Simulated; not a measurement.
# Calculated records

```xyz
6
Lattice="3.018 0.000 0.000 -1.509 2.614 0.000 0.000 0.000 26.742" Properties=species:S:1:pos:R:3 subject="H-type WS2 bilayer (3R stacking) in a perpendicular field" method="plane-wave DFT, RPBE-D3(BJ), built-in PAW (and 4 further levels or steps)" program="unnamed code" settings_of_one_run="cutoff 420 eV, 18×18×1 k-mesh, smearing width 0.02585 eV, 2 layers, stack H-type WS2 bilayer (3R stacking)" cost="13 runs, 6.7 min in all on 4 threads of Arm Neoverse V1, shared host (the runs of this entry)" notes="The program’s warnings: xc potential rough in thin density. Semilocal functionals give gaps that are too small, and excitons are not included. The field series itself is without spin-orbit coupling. RPBE with D3(BJ) overbinds, and the relaxed cell is some per cent too small." gap_without_field="0.776 eV" ionisation_energy_upper_face="4.54 eV" electron_affinity_upper_face="3.76 eV" step_between_the_vacuum_levels="-0.188 eV" equivalent_conductor_thickness_atoms_held="10.3 Å" equivalent_conductor_thickness_atoms_relaxed="10.3 Å" largest_split_over_2k_that_stays_linear_in_k_at_0_v_a="0.164 eV Å" largest_split_over_2k_that_stays_linear_in_k_at_minus_0p2_v_a="0.245 eV Å"
S     0.000    1.743    9.000
W     0.000    0.000   10.601
S     0.000    1.743   12.192
S     1.509    0.871   14.548
W     0.000    1.743   16.144
S     1.509    0.871   17.742
```

[Logs are printed without paths, hosts, clocks, repeated set-up lines and the standing remarks that a program may print on its own settings, such as how far it seeks lower states.]

[Hosts, paths, dates, database ids (printed as entryN), source tags and the programs' standing remarks are cut or masked in the printed files.]

[Maps of the electrostatic potential energy from the program leave out the sawtooth potential of an applied field or a dipole correction, so their vacuum need not be flat; planar profiles and work functions include it.]
